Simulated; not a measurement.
# From PBEsol to G0W0: AsP (buckled honeycomb monolayer)

Aim: the quasiparticle gap of AsP (buckled honeycomb monolayer), starting from PBEsol.

Calculated with an electronic-structure code; PBEsol, then G0W0 on it, plane waves, PAW.

This is a report of a sequence of runs, with most program output left out.

In doubt: masses and optical values from hybrid runs of this build are listed as unsure (in some of the runs), which bears on the screening that GW takes from such a start.

**1. The starting structure**

The cell holds 2 atoms: 1 P and 1 As. Cell: a = 3.273 Å, b = 3.273 Å, c = 29.700 Å, α = 90.0°, β = 90.0°, γ = 120.0°. Vacuum lies along c.

The start is a generated structure, not a measured one. The Coulomb interaction is cut off across the vacuum.

The logs state that the PAW files were generated under PBE.

**2. Relaxation**

The structure is relaxed first.

This step: DFT, PBEsol, plane waves, PAW; PAW set soft_1.

input.yaml reads:

```yaml
crystal:
  lattice:
    - [3.2727468745, 0.0, 0.0]
    - [-1.6363734372, 2.8342819335, 0.0]
    - [0.0, 0.0, 29.7]
  atoms:
    - { symbol: P, position: [0.3333333333, 0.6666666667, 0.4791012333] }
    - { symbol: As, position: [0.6666666667, 0.3333333333, 0.5208987667] }
  periodic: [true, true, false]
kpoints:
  mp_grid: { grid: [9, 9, 1] }
hamiltonian:
  xc: pbesol
  pseudopotentials: { kind: paw, paw: { folder: soft_1 }, xc_functional: pbe }
scf:
  occupations: { method: fermi_dirac, width: 0.02 }
relax:
  f_tol: 0.01
  max_steps: 100
  cell: {}
output:
  write_density: true
  write_potential: true
  elf: true
  volumetric_format: npy
```

Started as:

```sh
dft run input.yaml --threads 4 --pin off --max-ram 17510MiB --backend cpu --events-out ev --progress --plain --runs-dir out
```

It took 8.2 s on 4 threads of Arm Neoverse V1, shared host; peak memory 0.52 GiB.

Relaxation path:

```
step  energy less that of the first step (eV)  largest force component (eV/Å)  volume (Å³)
   1                                   0.0000                          1.9509       275.49
   2                                  -0.1537                          0.1936       283.67
   3                                  -0.1825                          0.0800       295.62
   4                                  -0.1832                          0.0108       297.40
   5                                  -0.1832                          0.0004       297.54
  6*                                  -0.1839                          0.0009       297.54
```

Relaxation steps marked * repeat the geometry before them on a plane-wave basis chosen anew for their cell, so energy and pressure can jump there.

Forces are held to the 6 operations that the run works with; a distortion that breaks them can't arise in this run.

```
cell as run  before  after  change
      a (Å)   3.273  3.401  +3.9 %
      b (Å)   3.273  3.401  +3.9 %
```

The atoms that moved most (Å, along periodic axes as changes of fractional coordinates times the final cell, across vacuum about the mean position):

```
atom     dx     dy      dz  length
  P1  0.000  0.000  -0.039   0.039
 As2  0.000  0.000   0.039   0.039
```

The relaxed structure:

```cif
data_structure
_symmetry_space_group_name_H-M 'P 1'
_symmetry_Int_Tables_number 1
_cell_length_a 3.4012
_cell_length_b 3.4012
_cell_length_c 29.7000
_cell_angle_alpha 90.000
_cell_angle_beta 90.000
_cell_angle_gamma 120.000
_cell_volume 297.54
loop_
_atom_site_label
_atom_site_type_symbol
_atom_site_fract_x
_atom_site_fract_y
_atom_site_fract_z
_atom_site_occupancy
P1 P 0.33333 0.66667 0.47778 1
As2 As 0.66667 0.33333 0.52222 1
```

**3. The PBEsol band structure**

Levels along a band path and on the mesh show where this functional puts the band edges.

The cell differs from the one that the last finished run ended in (c 29.700 → 25.800 Å).

input.yaml reads:

```yaml
crystal:
  lattice:
    - [3.4011980971, 0.0, 0.0]
    - [-1.7005990485, 2.9455239554, 0.0]
    - [0.0, 0.0, 25.8]
  atoms:
    - { symbol: P, position: [0.3333333333, 0.6666666667, 0.4744223159] }
    - { symbol: As, position: [0.6666666667, 0.3333333333, 0.5255776841] }
  periodic: [true, true, false]
kpoints:
  mp_grid: { grid: [6, 6, 1] }
  band_path:
    path:
      - [0, 0, 0]
      - [0.5, 0, 0]
      - [0.3333333333333, 0.3333333333333, 0]
      - [0, 0, 0]
    npoints: 10
hamiltonian:
  xc: pbesol
  pseudopotentials: { kind: paw, paw: { folder: soft_1 }, xc_functional: pbe }
scf:
  occupations: { method: fermi_dirac, width: 0.02 }
  n_extra_bands: 4
output:
  eigenvalues: true
  forces: true
  stress: true
  write_density: true
  write_potential: true
  elf: true
  volumetric_format: npy
```

Elapsed: 2.2 s, on 4 threads; peak memory 0.46 GiB; 7.8 s of CPU time.

Numbers from this step:

```yaml
filled_bands: 10
gap: 1.678 eV
valence_top_at: Γ
conduction_bottom_at: k = (0.000, 0.333, 0.000)
least_direct_gap: 2.149 eV
cell_height: 25.80 Å
thickness_between_outer_atoms: 1.320 Å
ionisation_potential_top_face: 5.468 eV
electron_affinity_top_face: 3.791 eV
```

Over mesh and path the gap is 1.678 eV, from k = Γ to k = (0.000, 0.333, 0.000). The least direct gap found is 2.149 eV, at k = (0.300, 0.000, 0.000). The program's warnings for this run: xc potential rough in thin density.

Electronic bands along the path, in eV, zero at the top of the highest nominally filled band:

```
  point  band 7  band 8  band 9  band 10  band 11  band 12  band 13  band 14
      Γ   -6.87   -0.65    0.00     0.00     2.89     3.78     3.78     5.01
halfway   -6.78   -3.69   -1.30    -0.34     1.92     4.71     4.92     5.98
      M   -9.05   -3.45   -2.11    -1.61     1.95     3.22     4.94     6.25
halfway   -9.10   -4.13   -2.64    -1.57     2.69     4.00     4.51     6.76
      K   -9.55   -5.04   -2.02    -1.95     1.91     4.94     5.07     8.24
halfway   -6.92   -3.69   -2.56    -0.30     3.06     3.88     5.36     6.34
      Γ   -6.87   -0.65    0.00     0.00     2.89     3.78     3.78     5.01
```

Electrostatic potential energy in the ca plane at fractional y = 0.333, with atoms of As within 0.2 Å of it. With pseudopotentials it is smooth inside the atoms' cores, unlike the true potential.

Ten even steps from '0' (-18 eV) to '9' (0 eV), each cell a mean:
```
99999999999999999988763001589999999999999999
99999999999999999998740352068999999999999999
99999999999999999998720997058999999999999999
99999999999999999998730795068999999999999999
99999999999999999998750000279999999999999999
99999999999999999987665324789999999999999999
99999999999999999975446777899999999999999999
99999999999999999975346778899999999999999999
99999999999999999986556666889999999999999999
```
Columns run along c (16.0 Å, from fractional 0.19 to 0.81 of the cell; values clipped at the 3rd and 97th percentile), rows up along a (3.4 Å). Atoms in or near the plane, at fractional coordinates: As at (0.53, 0.67).

ELF in the ca plane at fractional y = 0.333, with atoms of As within 0.2 Å of it. It is the smooth field of the valence electrons, not physical close to the nuclei.

Ten even steps from '0' (0.00) to '9' (0.90), each cell a mean:
```
00000000000000001234566667887420000000000000
00000000000000000001355336899852000000000000
00000000000000000001244113899863100000000000
00000000000000000001244214899862100000000000
00000000000000000112466557898631000000000000
00000000000000012456677666764210000000000000
00000000000000025788776432210000000000000000
00000000000000135788765421000000000000000000
00000000000000013677776555432100000000000000
```
Columns run along c (16.0 Å, from fractional 0.19 to 0.81 of the cell), rows up along a (3.4 Å). Atoms in or near the plane, at fractional coordinates: As at (0.53, 0.67).

**4. One-shot GW**

G0W0 replaces the xc potential by a self-energy built once from the orbitals of the start. Levels are corrected in the window of bands that the input names, at points of the mesh.

This step: G0W0 on PBEsol, plane waves, PAW; PAW set soft_1.

input.yaml, the sections that differ from step 3:

```yaml
kpoints:
  mp_grid: { grid: [6, 6, 1] }
scf:
  occupations: { method: fixed }
  convergence: { dr2_threshold: 1.0e-10 }
gw:
  n_empty_bands: 501
  ecut_chi: 90.0
  qp_bands: [v2, c2]
  qp_kpoints: band_edges
  screening: { model: contour_deformation }
# crystal, hamiltonian: as in step 3
# output: removed
```

The job ended after 3.4 min (4 threads; peak memory 4.3 GiB; 13 min of CPU time).

Numbers from this step:

```
bands summed                                    : 511
plane waves in the screening matrix             : 513
q-points in the mesh                            : 36
G0W0 gap over the corrected points              : 2.714 eV
k of the valence top                            : 0, 0, 0
k of the conduction bottom                      : 0, 0.3333, 0
starting gap on the mesh                        : 1.678 eV
Z at the valence top                            : 0.7383
Z at the conduction bottom                      : 0.7496
least direct G0W0 gap over the corrected points : 3.455 eV
```

Over all 7 irreducible mesh points the G0W0 gap is 2.714 eV, from k = Γ to k = (0.000, 0.333, 0.000). The PBEsol gap of this run on the mesh is 1.678 eV. The two states that bound the G0W0 gap lie that far apart at the start, so the correction of the gap is 2.714 − 1.678 = +1.036 eV.

Labels follow the order of the start: v1 is the top filled band, c1 the lowest empty one; levels that stay degenerate share a row, the window can cut a multiplet, doubted levels are not marked in this list, bands outside the window were not corrected, and the list may be a part of the corrected levels. Levels before and after the correction, in eV, zero at the valence-band top of each column:

```
           conduction bottom  valence top
Kohn-Sham               1.68         0.00
     G0W0               2.71         0.00
```

```
                    level  occupation  energy (eV)
Kohn-Sham         Γ v2-v1           2        0.000
Kohn-Sham            Γ c1           0        2.890
Kohn-Sham            Γ c2           0        3.781
Kohn-Sham  (0 0.333 0) v2           2       -1.736
Kohn-Sham  (0 0.333 0) v1           2       -0.609
Kohn-Sham  (0 0.333 0) c1           0        1.678
Kohn-Sham  (0 0.333 0) c2           0        3.937
     G0W0         Γ v2-v1           2        0.000
     G0W0            Γ c1           0        4.138
     G0W0            Γ c2           0        4.952
     G0W0  (0 0.333 0) v2           2       -1.789
     G0W0  (0 0.333 0) v1           2       -0.741
     G0W0  (0 0.333 0) c1           0        2.714
     G0W0  (0 0.333 0) c2           0        4.958
```

The parts of the quasiparticle energy for the two states that bound the G0W0 gap, in eV on the run's own scale (QP = start + Σx + Σc − Vxc, with Σc at the quasiparticle energy):

```
             edge                      k  band   start       Σx      Σc      Vxc      Z      QP
      valence top                      Γ     9  −5.703  −16.582   0.866  −15.183  0.738  −6.235
conduction bottom  (0.000, 0.333, 0.000)    11  −4.025   −8.238  −3.352  −12.094  0.750  −3.521
```

**5. Spin-orbit coupling in PBEsol**

This run has two-component orbitals with spin-orbit coupling.

This step: DFT, PBEsol with spin-orbit coupling, plane waves, PAW; PAW set soft_1.

input.yaml reads:

```yaml
crystal:
  lattice:
    - [3.4011980971, 0.0, 0.0]
    - [-1.7005990485, 2.9455239554, 0.0]
    - [0.0, 0.0, 25.8]
  atoms:
    - { symbol: P, position: [0.3333333333, 0.6666666667, 0.4744223159] }
    - { symbol: As, position: [0.6666666667, 0.3333333333, 0.5255776841] }
  periodic: [true, true, false]
kpoints:
  mp_grid: { grid: [9, 9, 1] }
  band_path:
    path:
      - [0, 0, 0]
      - [0.5, 0, 0]
      - [0.3333333333333, 0.3333333333333, 0]
      - [0, 0, 0]
    npoints: 10
hamiltonian:
  xc: pbesol
  pseudopotentials: { kind: paw_fr, paw: { folder: soft_1 }, xc_functional: pbe }
scf:
  occupations: { method: fixed }
  n_extra_bands: 8
magnetization:
  noncollinear: true
  spin_orbit: true
output:
  eigenvalues: true
  forces: true
  stress: true
  write_density: true
  write_potential: true
  elf: true
  volumetric_format: npy
```

The job ended after 16 s (4 threads; peak memory 0.99 GiB).

This step gave:

```
filled bands                    : 20
gap                             : 1.588 eV
valence top at                  : Γ
conduction bottom at            : k = (0.000, 0.333, 0.000)
least direct gap                : 2.101 eV
cell height                     : 25.80 Å
thickness between outer atoms   : 1.320 Å
ionisation potential (top face) : 5.414 eV
electron affinity (top face)    : 3.826 eV
```

Over mesh and path the gap is 1.588 eV, from k = Γ to k = (0.000, 0.333, 0.000). The least direct gap found is 2.101 eV, at k = (0.300, 0.000, 0.000). PBEsol+SOC against PBEsol: 1.588 − 1.678 = −0.090 eV. The runs also differ in mesh (6×6×1 and 9×9×1), so how much of this comes from spin-orbit coupling alone is not known.

**6. Side by side**

Each gap is the least one over the points named; times are wall times on shared hosts, not benchmarks. A G0W0 time includes the run's own self-consistent start. Rows marked * are further runs, not shown as steps, whose inputs differ from the G0W0 step on the same start in the columns given; solver thresholds can differ too.

```
       level   mesh       files, cutoff  bands summed, screening                            points  gap (eV)  valence top      conduction bottom  least direct gap (eV)     time
      PBEsol  6×6×1  soft_1 PAW, 420 eV                        -                     mesh and path     1.678            Γ  (0.000, 0.333, 0.000)                  2.149    2.2 s
  PBEsol+SOC  9×9×1  soft_1 PAW, 420 eV                        -                     mesh and path     1.588            Γ  (0.000, 0.333, 0.000)                  2.101     16 s
G0W0@PBEsol*  6×6×1  soft_1 PAW, 420 eV                92, 27 eV     all 7 irreducible mesh points     2.419            Γ  (0.000, 0.333, 0.000)                  3.310     12 s
G0W0@PBEsol*  6×6×1  soft_1 PAW, 420 eV               242, 54 eV     all 7 irreducible mesh points     2.560            Γ  (0.000, 0.333, 0.000)                  3.371     46 s
 G0W0@PBEsol  6×6×1  soft_1 PAW, 420 eV               511, 90 eV     all 7 irreducible mesh points     2.714            Γ  (0.000, 0.333, 0.000)                  3.455  3.4 min
G0W0@PBEsol*  6×6×1  soft_1 PAW, 420 eV              930, 135 eV     all 7 irreducible mesh points     2.775            Γ  (0.000, 0.333, 0.000)                  3.480   15 min
G0W0@PBEsol*  9×9×1  soft_1 PAW, 420 eV               242, 54 eV  11 of 12 irreducible mesh points     2.623            Γ  (0.000, 0.333, 0.000)                  3.450  2.3 min
G0W0@PBEsol*  3×3×1  soft_1 PAW, 420 eV               242, 54 eV     all 3 irreducible mesh points     2.188            Γ  (0.000, 0.333, 0.000)                  2.951     12 s
```

**7. Results**

```yaml
pbesol_gap_over_mesh_and_path: 1.678 eV, from k = Γ to k = (0.000, 0.333, 0.000)
g0w0_pbesol_gap_over_all_7_irreducible_mesh_points: 2.714 eV, from k = Γ to k = (0.000, 0.333, 0.000)
pbesol_soc_gap_over_mesh_and_path: 1.588 eV
estimated_limit_in_bands_and_cutoff_on_this_mesh: 2.849 eV
gw_settings: 6×6×1 mesh, 501 empty bands, screening to 90 eV, PAW set soft_1 files
known_limits: finite bands, screening cutoff and k mesh; no spin-orbit coupling in G0W0; screening cutoff under 40 eV in some runs; crude mesh
```

Over all 7 irreducible mesh points the G0W0 gap is 2.714 eV, from k = Γ to k = (0.000, 0.333, 0.000). The PBEsol gap of this run on the mesh is 1.678 eV. The two states that bound the G0W0 gap lie that far apart at the start, so the correction of the gap is 2.714 − 1.678 = +1.036 eV. The valence state moves by −6.235 − (−5.703) = −0.532 eV and the conduction state by −3.521 − (−4.025) = +0.504 eV, on the run's own scale; with 92 bands the edge states move by +0.156 and +0.898 eV, so the split between the edges depends on the bands and cutoff. Both edges that PBEsol shows over mesh and path lie at k points where levels were corrected. Levels at other points were not corrected, so a lower G0W0 gap elsewhere in the zone is not ruled out. From 92 bands and 27 eV to 930 bands and 135 eV the gap moves by 2.775 − 2.419 = +0.356 eV (rung by rung 2.419, 2.560, 2.714, 2.775 eV); bands and screening cutoff rise together, so their parts are not told apart. A line in one over the bands through the two highest rungs gives 2.775 + (2.775 − 2.714) × 511 / (930 − 511) = 2.849 eV, and through the pair below 2.714 + (2.714 − 2.560) × 242 / (511 − 242) = 2.853 eV. The two agree within 0.03 eV and the same two states bound the gap in each rung, so 2.849 eV is taken as an estimate of the limit on this mesh. With the 9×9×1 mesh in place of the 6×6×1 mesh and all else as in the G0W0@PBEsol row with 242 bands, the gap differs by 2.623 − 2.560 = +0.063 eV, and that of the start by 1.681 − 1.678 = +0.003 eV. With the 3×3×1 mesh in place of the 6×6×1 mesh and all else as in the G0W0@PBEsol row with 242 bands, the gap differs by 2.188 − 2.560 = −0.372 eV, and that of the start by 1.635 − 1.678 = −0.043 eV. G0W0 on other starts in this series, not shown as steps and not all at these settings: 3.030 eV on HSE06 (6×6×1, soft_1 PAW, 242 bands, 54 eV). PBEsol+SOC against PBEsol: 1.588 − 1.678 = −0.090 eV. The runs also differ in mesh (6×6×1 and 9×9×1), so how much of this comes from spin-orbit coupling alone is not known. What spin-orbit coupling does to the G0W0 levels was not computed, so no sum with the G0W0 gap is formed. The G0W0 runs are scalar-relativistic. G0W0 is shown with one set of atomic data (soft_1 PAW), so the error from the files is not known here. A screening cutoff under 40 eV is crude: G0W0@PBEsol with 92 bands at 27 eV. The 3×3×1 mesh is crude for this cell: the images of its supercell lie only 10 Å apart.

[Paths, hosts, dates, memory and timing lines, banners, echoed tables and standing remarks are left out of the program output.]

[Logs are printed without paths, hosts, clocks, repeated set-up lines and the standing remarks that a program may print on its own settings, such as how far it seeks lower states.]

[Runs of the session that timed out or met a known fault of the program may be left out.]

[Cells called generated may have been cut or substituted from an entry of the Crystallography Open Database or the Materials Project.]

[Hosts, paths, dates, database ids (printed as entryN), source tags and the programs' standing remarks are cut or masked in the printed files.]
